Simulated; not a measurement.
# Dielectric response of Li2Se (111) films, part 3 of 5

How well do thin antifluorite Li2Se (111) films screen a perpendicular field?

Plane-wave DFT, PBE, built-in PAW (the session's first sound run).

So far. Step 11 (Single point, 9 atoms, units 3, field -0.05 V/Å): The dipole is -0.0370 e·Å, and the gap on the mesh 3.198 eV.

**12. Response with the atoms held, 9 atoms, units 3**

This step: plane-wave DFT, PBE, built-in PAW; response to a field along the normal, atoms held.

Local field over the applied field, running mean. From the potentials at -0.05 and 0.05 V/Å; running mean over 3.464 Å, taken twice. The local field over applied field by z:

z (Å), local field over applied field and a bar from the least value:
```
      4.5      0.991 ##############################
      5.0      0.980 ##############################
      5.5      0.956 #############################
      6.0      0.916 ###########################
      6.5      0.856 #########################
      7.0      0.778 ######################
      7.5      0.684 ##################
      8.0      0.581 ##############
      8.5      0.480 ##########
      9.0      0.391 #######
      9.5      0.319 ####
     10.0      0.268 ##
     10.5      0.235 #
     11.0      0.221 
     11.5      0.218 
     12.0      0.220 
     12.5      0.222 
     13.0      0.223 
     13.5      0.223 
     14.0      0.222 
     14.5      0.220 
     15.0      0.218 
     15.5      0.219 
     16.0      0.229 
     16.5      0.255 #
     17.0      0.300 ###
     17.5      0.365 ######
     18.0      0.450 #########
     18.5      0.548 #############
     19.0      0.651 #################
     19.5      0.749 #####################
     20.0      0.833 ########################
     20.5      0.899 ##########################
     21.0      0.945 ############################
     21.5      0.974 #############################
     22.0      0.988 ##############################
```

The induced dipole is that of a conductor 8.59 Å thick.

**13. Relaxing in the field, 9 atoms, units 3, field 0.05 V/Å**

This step: plane-wave DFT, PBE, built-in PAW.

The same pair of relaxations in the field for this thickness.

File input.yaml:

```yaml
crystal:
  lattice:
    - [4.2426406861, -2.9e-09, 0.0]
    - [-2.1213203406, 3.6742346148, 0.0]
    - [0.0, 0.0, 26.6602540378]
  atoms:
    - { symbol: Li, position: [0.6666666667, 0.3333333333, 0.3446618159] }
    - { symbol: Se, position: [0.3333333333, 0.6666666667, 0.3686589548] }
    - { symbol: Li, position: [0.0, 0.0, 0.4032218826] }
    - { symbol: Li, position: [0.3333333333, 0.6666666667, 0.4668964153] }
    - { symbol: Se, position: [0.0, 0.0, 0.5000000009] }
    - { symbol: Li, position: [0.6666666667, 0.3333333333, 0.5331035836] }
    - { symbol: Li, position: [0.0, 0.0, 0.5967781161] }
    - { symbol: Se, position: [0.6666666667, 0.3333333333, 0.6313410466] }
    - { symbol: Li, position: [0.3333333333, 0.6666666667, 0.6553381841] }
kpoints:
  mp_grid: { grid: [6, 6, 1] }
hamiltonian:
  xc: pbe
scf:
  occupations: { method: fixed }
  convergence: { dr2_threshold: 1.0e-10 }
efield:
  axis: 3
  dipole_correction: true
  ramp_position: 0.97
  ramp_width: 0.06
  amplitude: 0.05
relax:
  f_tol: 0.0006
  max_steps: 70
output:
  write_potential: true
  write_density: true
  volumetric_format: npy
```

Run with:

```bash
$ dft run input.yaml --threads 4 --pin off --max-ram 12288MiB --backend cpu --events-out ev --progress --plain --runs-dir out
```

Numbers of over 12 decimals in the logs are rounded to 6 here.

The program printed:

```text
[...]
Crystal: 9 atoms, lattice volume = 415.592 Å³
Basis set: ecut = 420 eV, 8087 PW (Γ), exchange–correlation on 60×60×360 points (8 copies of the dense FFT grid, shifted against one another)
Bands: 42, of which v1, the nominal top of the filled ones, is band 33 counted from 1 (32 counted from 0)
Symmetry: 6 space group operations
k-points: 7 of 36 (time reversal used)
[...]
- { symbol: Se, position: [0.333333, 0.666667, 0.368526] }
    - { symbol: Li, position: [0, 0, 0.403243] }
    - { symbol: Li, position: [0.333333, 0.666667, 0.466902] }
    - { symbol: Se, position: [0, 0, 0.499883] }
    - { symbol: Li, position: [0.666667, 0.333333, 0.533118] }
    - { symbol: Li, position: [0, 0, 0.596785] }
    - { symbol: Se, position: [0.666667, 0.333333, 0.631196] }
    - { symbol: Li, position: [0.333333, 0.666667, 0.655497] }
[key lines of the parts left out:]
SCF converged after 6 iterations
Free energy (F): -17646.242693 eV
Fermi energy:    -1.509093 eV
Dipole field:    D = 0.019051 V/Å  (p = 0.043756 e·Å, saw-weighted, corrected)
```

Wall time 8.9 s (4 threads of Arm Neoverse V1, shared host); peak memory 0.71 GiB; 32 s of CPU time.

The steps of the relaxation:

| step | energy less that of the first step (eV) | largest force component (eV/Å) |
| --- | --- | --- |
| 1 | 0.0000 | 0.0221 |
| 2 | -0.0001 | 0.0097 |
| 3 | -0.0002 | 0.0003 |

The run keeps the 6 symmetry operations that it works with, so distortions that break them were not tested.

The relaxed structure:

```xyz
9
Lattice="4.2426 0.0000 0.0000 -2.1213 3.6742 0.0000 0.0000 0.0000 26.6603" Properties=species:S:1:pos:R:3
Li    2.1213    1.2247    9.1938
Se    0.0000    2.4495    9.8250
Li    0.0000    0.0000   10.7506
Li    0.0000    2.4495   12.4477
Se    0.0000    0.0000   13.3270
Li    2.1213    1.2247   14.2131
Li    0.0000    0.0000   15.9104
Se    2.1213    1.2247   16.8279
Li    0.0000    2.4495   17.4757
```

The relaxation took 3 steps and lowered the energy by 1.7e-4 eV; the largest force on the free atoms ends at 2.7e-4 eV/Å.

The dipole is 0.0438 e·Å, and the gap on the mesh 3.209 eV.

**14. Relaxing in the field, 9 atoms, units 3, field -0.05 V/Å**

The opposite sign, again from the field-free geometry; the difference of the two cancels what relaxes without a field.

input.yaml: that of step 13 with these lines changed.

```diff
@@ -27,3 +27,3 @@
   ramp_width: 0.06
-  amplitude: 0.05
+  amplitude: -0.05
 relax:
```

The program printed:

```text
[...]
Crystal: 9 atoms, lattice volume = 415.592 Å³
Basis set: ecut = 420 eV, 8087 PW (Γ), exchange–correlation on 60×60×360 points (8 copies of the dense FFT grid, shifted against one another)
Bands: 42, of which v1, the nominal top of the filled ones, is band 33 counted from 1 (32 counted from 0)
Symmetry: 6 space group operations
k-points: 7 of 36 (time reversal used)
[...]
- { symbol: Se, position: [0.333333, 0.666667, 0.368804] }
    - { symbol: Li, position: [0, 0, 0.403215] }
    - { symbol: Li, position: [0.333333, 0.666667, 0.466882] }
    - { symbol: Se, position: [0, 0, 0.500117] }
    - { symbol: Li, position: [0.666667, 0.333333, 0.533098] }
    - { symbol: Li, position: [0, 0, 0.596757] }
    - { symbol: Se, position: [0.666667, 0.333333, 0.631474] }
    - { symbol: Li, position: [0.333333, 0.666667, 0.655150] }
[key lines of the parts left out:]
SCF converged after 6 iterations
Free energy (F): -17646.242693 eV
Fermi energy:    -1.509093 eV
Dipole field:    D = -0.019052 V/Å  (p = -0.043756 e·Å, saw-weighted, corrected)
```

Run time: 8.9 s. Hardware: 4 threads; peak memory 0.7 GiB.

The steps of the relaxation:

| step | energy less that of the first step (eV) | largest force component (eV/Å) |
| --- | --- | --- |
| 1 | 0.0000 | 0.0221 |
| 2 | -0.0001 | 0.0097 |
| 3 | -0.0002 | 0.0003 |

The run keeps the 6 symmetry operations that it works with, so distortions that break them were not tested.

Final coordinates:

```cif
data_structure
_symmetry_space_group_name_H-M 'P 1'
_symmetry_Int_Tables_number 1
_cell_length_a 4.2426
_cell_length_b 4.2426
_cell_length_c 26.6603
_cell_angle_alpha 90.000
_cell_angle_beta 90.000
_cell_angle_gamma 120.000
_cell_volume 415.59
loop_
_atom_site_label
_atom_site_type_symbol
_atom_site_fract_x
_atom_site_fract_y
_atom_site_fract_z
_atom_site_occupancy
Li1 Li 0.66667 0.33333 0.34450 1
Se2 Se 0.33333 0.66667 0.36880 1
Li3 Li 0.00000 0.00000 0.40322 1
Li4 Li 0.33333 0.66667 0.46688 1
Se5 Se 0.00000 0.00000 0.50012 1
Li6 Li 0.66667 0.33333 0.53310 1
Li7 Li 0.00000 0.00000 0.59676 1
Se8 Se 0.66667 0.33333 0.63147 1
Li9 Li 0.33333 0.66667 0.65515 1
```

The relaxation took 3 steps and lowered the energy by 1.7e-4 eV; the largest force on the free atoms ends at 2.7e-4 eV/Å.

The dipole is -0.0438 e·Å, and the gap on the mesh 3.209 eV.

**15. Response with the atoms relaxed, 9 atoms, units 3**

This step: plane-wave DFT, PBE, built-in PAW; response to a field along the normal, atoms relaxed.

Local field over the applied field, running mean. From the potentials at -0.05 and 0.05 V/Å; running mean over 3.464 Å, taken twice. Local field over applied field against z:

| z (Å) | local field over applied field |
| --- | --- |
| 4.5 | 0.992 |
| 5.0 | 0.980 |
| 5.5 | 0.951 |
| 6.0 | 0.880 |
| 6.5 | 0.786 |
| 7.0 | 0.691 |
| 7.5 | 0.591 |
| 8.0 | 0.467 |
| 8.5 | 0.339 |
| 9.0 | 0.227 |
| 9.5 | 0.175 |
| 10.0 | 0.156 |
| 10.5 | 0.127 |
| 11.0 | 0.104 |
| 11.5 | 0.110 |
| 12.0 | 0.125 |
| 12.5 | 0.143 |
| 13.0 | 0.140 |
| 13.5 | 0.137 |
| 14.0 | 0.144 |
| 14.5 | 0.132 |
| 15.0 | 0.114 |
| 15.5 | 0.104 |
| 16.0 | 0.116 |
| 16.5 | 0.148 |
| 17.0 | 0.168 |
| 17.5 | 0.204 |
| 18.0 | 0.298 |
| 18.5 | 0.425 |
| 19.0 | 0.553 |
| 19.5 | 0.661 |
| 20.0 | 0.756 |
| 20.5 | 0.851 |
| 21.0 | 0.932 |
| 21.5 | 0.975 |
| 22.0 | 0.989 |

The induced dipole is that of a conductor 10.16 Å thick.

**16. Relaxation, 15 atoms, units 5**

This step: plane-wave DFT, PBE, built-in PAW.

System of this step: Li2Se (111), 5 units. The cell holds 15 atoms: 10 Li and 5 Se. Its edges and angles: a = 4.243 Å, b = 4.243 Å, c = 33.588 Å, α = 90.0°, β = 90.0°, γ = 120.0°. It derives from Li2Se (antifluorite Li2Se). Vacuum lies along c.

The next thickness, treated alike, so that differences show the interior and the faces cancel.

File input.yaml:

```yaml
crystal:
  lattice:
    - [4.24264069, 0.0, 0.0]
    - [-2.12132034, 3.67423461, 0.0]
    - [0.0, 0.0, 33.5884572681]
  atoms:
    - { symbol: Li, position: [0.66666667, 0.33333333, 0.2679491924] }
    - { symbol: Se, position: [0.33333333, 0.66666667, 0.2937326155] }
    - { symbol: Li, position: [0.0, 0.0, 0.3195160386] }
    - { symbol: Li, position: [0.33333333, 0.66666667, 0.3710828847] }
    - { symbol: Se, position: [0.0, 0.0, 0.3968663077] }
    - { symbol: Li, position: [0.66666667, 0.33333333, 0.4226497308] }
    - { symbol: Li, position: [0.0, 0.0, 0.4742165769] }
    - { symbol: Se, position: [0.66666667, 0.33333333, 0.5] }
    - { symbol: Li, position: [0.33333333, 0.66666667, 0.5257834231] }
    - { symbol: Li, position: [0.66666667, 0.33333333, 0.5773502692] }
    - { symbol: Se, position: [0.33333333, 0.66666667, 0.6031336923] }
    - { symbol: Li, position: [0.0, 0.0, 0.6289171153] }
    - { symbol: Li, position: [0.33333333, 0.66666667, 0.6804839614] }
    - { symbol: Se, position: [0.0, 0.0, 0.7062673845] }
    - { symbol: Li, position: [0.66666667, 0.33333333, 0.7320508076] }
kpoints:
  mp_grid: { grid: [6, 6, 1] }
hamiltonian:
  xc: pbe
scf:
  occupations: { method: fixed }
  convergence: { dr2_threshold: 1.0e-09 }
efield:
  axis: 3
  dipole_correction: true
  ramp_position: 0.97
  ramp_width: 0.06
relax:
  f_tol: 0.003
  max_steps: 100
output:
  eigenvalues: true
  dos: { projected: true, e_range: [-7, 7] }
  write_potential: true
  write_density: true
  volumetric_format: npy
checkpoint:
  write: rel5.run
  compress: false
  write_wavefunctions: false
```

The program printed:

```text
[...]
Crystal: 15 atoms, lattice volume = 523.592 Å³
Basis set: ecut = 420 eV, 10175 PW (Γ), exchange–correlation on 60×60×450 points (8 copies of the dense FFT grid, shifted against one another)
Bands: 70, of which v1, the nominal top of the filled ones, is band 55 counted from 1 (54 counted from 0)
Symmetry: 6 space group operations
[...]
- { symbol: Li, position: [0.666667, 0.333333, 0.577491] }
    - { symbol: Se, position: [0.333333, 0.666667, 0.603241] }
    - { symbol: Li, position: [6.06580909641496e-19, 2.021936369707818e-19, 0.629607] }
    - { symbol: Li, position: [0.333333, 0.666667, 0.680090] }
    - { symbol: Se, position: [1.127150694216067e-18, 3.757168988592006e-19, 0.707550] }
    - { symbol: Li, position: [0.666667, 0.333333, 0.726596] }
[key lines of the parts left out:]
SCF converged after 8 iterations
Free energy (F): -29410.773575 eV
Fermi energy:    -0.455335 eV
Dipole field:    D = 0.000000 V/Å  (p = 0.000000 e·Å, saw-weighted, corrected)
Work function:   Φ+ = 4.5790 eV   Φ− = 4.5789 eV
```

Elapsed: 52 s, on 4 threads; peak memory 1.1 GiB; 3.4 min of CPU time.

The steps of the relaxation:

| step | energy less that of the first step (eV) | largest force component (eV/Å) |
| --- | --- | --- |
| 1 | 0.0000 | 0.3971 |
| 2 | -0.0712 | 0.1352 |
| 3 | -0.0788 | 0.0182 |
| 4 | -0.0790 | 0.0112 |
| 5 | -0.0791 | 0.0008 |

The run keeps the 6 symmetry operations that it works with, so distortions that break them were not tested.

The atoms that moved most (Å):

| atom | dx | dy | dz | length |
| --- | --- | --- | --- | --- |
| Li1 | 0.000 | 0.000 | 0.183 | 0.183 |
| Li15 | 0.000 | 0.000 | -0.183 | 0.183 |
| Se14 | 0.000 | 0.000 | 0.043 | 0.043 |
| Se2 | 0.000 | 0.000 | -0.043 | 0.043 |
| Li12 | 0.000 | 0.000 | 0.023 | 0.023 |
| Li4 | 0.000 | 0.000 | -0.023 | 0.023 |
| Li3 | 0.000 | 0.000 | 0.013 | 0.013 |
| Li13 | 0.000 | 0.000 | -0.013 | 0.013 |

The relaxed structure:

```cif
data_structure
_symmetry_space_group_name_H-M 'P 1'
_symmetry_Int_Tables_number 1
_cell_length_a 4.2426
_cell_length_b 4.2426
_cell_length_c 33.5885
_cell_angle_alpha 90.000
_cell_angle_beta 90.000
_cell_angle_gamma 120.000
_cell_volume 523.59
loop_
_atom_site_label
_atom_site_type_symbol
_atom_site_fract_x
_atom_site_fract_y
_atom_site_fract_z
_atom_site_occupancy
Li1 Li 0.66667 0.33333 0.27340 1
Se2 Se 0.33333 0.66667 0.29245 1
Li3 Li 0.00000 0.00000 0.31991 1
Li4 Li 0.33333 0.66667 0.37039 1
Se5 Se 0.00000 0.00000 0.39676 1
Li6 Li 0.66667 0.33333 0.42251 1
Li7 Li 0.00000 0.00000 0.47419 1
Se8 Se 0.66667 0.33333 0.50000 1
Li9 Li 0.33333 0.66667 0.52581 1
Li10 Li 0.66667 0.33333 0.57749 1
Se11 Se 0.33333 0.66667 0.60324 1
Li12 Li 0.00000 0.00000 0.62961 1
Li13 Li 0.33333 0.66667 0.68009 1
Se14 Se 0.00000 0.00000 0.70755 1
Li15 Li 0.66667 0.33333 0.72660 1
```

Running mean over 3.464 Å of the planar mean; the ramp of the sawtooth is left out. The electron's electrostatic potential energy less the highest filled level by z:

z (Å), electron's electrostatic potential energy less the highest filled level (eV) and a bar from the least value:
```
        4       4.58 ##############################
        5       4.58 ##############################
        6       4.55 ##############################
        7       4.26 ############################
        8       2.42 #################
        9       0.55 #####
       10      -0.19 #
       11      -0.31 
       12      -0.12 #
       13      -0.13 #
       14      -0.10 #
       15      -0.11 #
       16      -0.11 #
       17      -0.12 #
       18      -0.11 #
       19      -0.10 #
       20      -0.11 #
       21      -0.13 #
       22      -0.16 #
       23      -0.34 
       24      -0.04 ##
       25       1.30 ##########
       26       3.30 ######################
       27       4.47 #############################
       28       4.57 ##############################
       29       4.58 ##############################
       30       4.58 ##############################
```

The relaxation took 5 steps and lowered the energy by 0.079 eV; the largest force on the free atoms ends at 7.9e-4 eV/Å.

The gap is 3.17 eV, with the valence edge 4.58 eV and the conduction edge 1.41 eV under the upper vacuum level.

**17. Single point, 15 atoms, units 5, field 0.05 V/Å**

File input.yaml:

```yaml
crystal:
  lattice:
    - [4.2426406861, -2.9e-09, 0.0]
    - [-2.1213203406, 3.6742346148, 0.0]
    - [0.0, 0.0, 33.5884572681]
  atoms:
    - { symbol: Li, position: [0.6666666667, 0.3333333333, 0.2734037563] }
    - { symbol: Se, position: [0.3333333333, 0.6666666667, 0.2924502321] }
    - { symbol: Li, position: [0.0, 0.0, 0.319909557] }
    - { symbol: Li, position: [0.3333333333, 0.6666666667, 0.3703927647] }
    - { symbol: Se, position: [0.0, 0.0, 0.396758548] }
    - { symbol: Li, position: [0.6666666667, 0.3333333333, 0.4225093515] }
    - { symbol: Li, position: [0.0, 0.0, 0.4741850785] }
    - { symbol: Se, position: [0.6666666667, 0.3333333333, 0.4999999998] }
    - { symbol: Li, position: [0.3333333333, 0.6666666667, 0.5258149215] }
    - { symbol: Li, position: [0.6666666667, 0.3333333333, 0.5774906484] }
    - { symbol: Se, position: [0.3333333333, 0.6666666667, 0.6032414518] }
    - { symbol: Li, position: [0.0, 0.0, 0.6296072354] }
    - { symbol: Li, position: [0.3333333333, 0.6666666667, 0.6800904432] }
    - { symbol: Se, position: [0.0, 0.0, 0.7075497681] }
    - { symbol: Li, position: [0.6666666667, 0.3333333333, 0.7265962438] }
kpoints:
  mp_grid: { grid: [6, 6, 1] }
hamiltonian:
  xc: pbe
scf:
  occupations: { method: fixed }
  convergence: { dr2_threshold: 1.0e-10 }
efield:
  axis: 3
  dipole_correction: true
  ramp_position: 0.97
  ramp_width: 0.06
  amplitude: 0.05
output:
  write_potential: true
  write_density: true
  volumetric_format: npy
```

The program printed:

```text
[...]
Crystal: 15 atoms, lattice volume = 523.592 Å³
Basis set: ecut = 420 eV, 10175 PW (Γ)
Bands: 70, of which v1, the nominal top of the filled ones, is band 55 counted from 1 (54 counted from 0)
Symmetry: 6 space group operations
k-points: 7 of 36 (time reversal used)
[...]
k-point 0: bands = [... 51 lower, -0.5717, -0.5717, -0.4421, -0.4421, 2.7089, 2.9665, 3.5221, 3.9042, ... 11 higher]
  k-point 1: bands = [... 51 lower, -0.9300, -0.7493, -0.6828, -0.5846, 3.1245, 3.3806, 3.9155, 4.1981, ... 11 higher]
  k-point 2: bands = [... 51 lower, -1.1069, -1.0807, -0.8755, -0.8534, 3.2181, 3.5314, 3.8871, 4.1403, ... 11 higher]
  k-point 6: bands = [... 51 lower, -1.5098, -1.4815, -1.2752, -1.1305, 4.0193, 4.2533, 4.4310, 4.4502, ... 11 higher]
[key lines of the parts left out:]
SCF converged after 13 iterations
Free energy (F): -29410.775073 eV
Fermi energy:    -0.442116 eV
Dipole field:    D = 0.020746 V/Å  (p = 0.060029 e·Å, saw-weighted, corrected)
```

Wall time 12 s (4 threads); peak memory 1.1 GiB.

The dipole is 0.0600 e·Å, and the gap on the mesh 3.151 eV.

**18. Atoms held, 15 atoms, units 5, field -0.05 V/Å**

input.yaml: that of step 17 with these lines changed.

```diff
@@ -33,3 +33,3 @@
   ramp_width: 0.06
-  amplitude: 0.05
+  amplitude: -0.05
 output:
```

The program printed:

```text
[...]
Crystal: 15 atoms, lattice volume = 523.592 Å³
Basis set: ecut = 420 eV, 10175 PW (Γ)
Bands: 70, of which v1, the nominal top of the filled ones, is band 55 counted from 1 (54 counted from 0)
Symmetry: 6 space group operations
k-points: 7 of 36 (time reversal used)
[...]
k-point 0: bands = [... 51 lower, -0.5717, -0.5717, -0.4421, -0.4421, 2.7089, 2.9665, 3.5221, 3.9042, ... 11 higher]
  k-point 1: bands = [... 51 lower, -0.9300, -0.7493, -0.6828, -0.5846, 3.1245, 3.3806, 3.9155, 4.1981, ... 11 higher]
  k-point 2: bands = [... 51 lower, -1.1069, -1.0807, -0.8755, -0.8534, 3.2181, 3.5314, 3.8871, 4.1403, ... 11 higher]
  k-point 6: bands = [... 51 lower, -1.5098, -1.4815, -1.2752, -1.1305, 4.0193, 4.2533, 4.4310, 4.4502, ... 11 higher]
[key lines of the parts left out:]
SCF converged after 13 iterations
Free energy (F): -29410.775073 eV
Fermi energy:    -0.442116 eV
Dipole field:    D = -0.020746 V/Å  (p = -0.060029 e·Å, saw-weighted, corrected)
```

Elapsed: 11 s, on 4 threads; peak memory 1.1 GiB.

The dipole is -0.0600 e·Å, and the gap on the mesh 3.151 eV.

**19. Response with the atoms held, 15 atoms, units 5**

This step: plane-wave DFT, PBE, built-in PAW; response to a field along the normal, atoms held.

Local field over the applied field, running mean. From the potentials at -0.05 and 0.05 V/Å; running mean over 3.464 Å, taken twice. The local field over applied field by z:

| z (Å) | local field over applied field |
| --- | --- |
| 4.5 | 0.990 |
| 5.0 | 0.979 |
| 5.5 | 0.956 |
| 6.0 | 0.915 |
| 6.5 | 0.855 |
| 7.0 | 0.777 |
| 7.5 | 0.683 |
| 8.0 | 0.580 |
| 8.5 | 0.479 |
| 9.0 | 0.390 |
| 9.5 | 0.318 |
| 10.0 | 0.267 |
| 10.5 | 0.235 |
| 11.0 | 0.221 |
| 11.5 | 0.218 |
| 12.0 | 0.220 |
| 12.5 | 0.223 |
| 13.0 | 0.225 |
| 13.5 | 0.227 |
| 14.0 | 0.228 |
| 14.5 | 0.229 |
| 15.0 | 0.230 |
| 15.5 | 0.230 |
| 16.0 | 0.230 |
| 16.5 | 0.230 |
| 17.0 | 0.230 |
| 17.5 | 0.230 |
| 18.0 | 0.230 |
| 18.5 | 0.230 |
| 19.0 | 0.229 |
| 19.5 | 0.229 |
| 20.0 | 0.227 |
| 20.5 | 0.226 |
| 21.0 | 0.224 |
| 21.5 | 0.221 |
| 22.0 | 0.218 |
| 22.5 | 0.220 |
| 23.0 | 0.231 |
| 23.5 | 0.260 |
| 24.0 | 0.308 |
| 24.5 | 0.376 |
| 25.0 | 0.462 |
| 25.5 | 0.562 |
| 26.0 | 0.665 |
| 26.5 | 0.761 |
| 27.0 | 0.843 |
| 27.5 | 0.906 |
| 28.0 | 0.950 |
| 28.5 | 0.976 |
| 29.0 | 0.989 |

The induced dipole is that of a conductor 13.94 Å thick.

[end of part 3 of 5]

[Logs are printed without paths, hosts, clocks, repeated set-up lines and the standing remarks that a program may print on its own settings, such as how far it seeks lower states.]

[Hosts, paths, dates, database ids (printed as entryN), source tags and the programs' standing remarks are cut or masked in the printed files.]

[Maps of the electrostatic potential energy from the program leave out the sawtooth potential of an applied field or a dipole correction, so their vacuum need not be flat; planar profiles and work functions include it.]
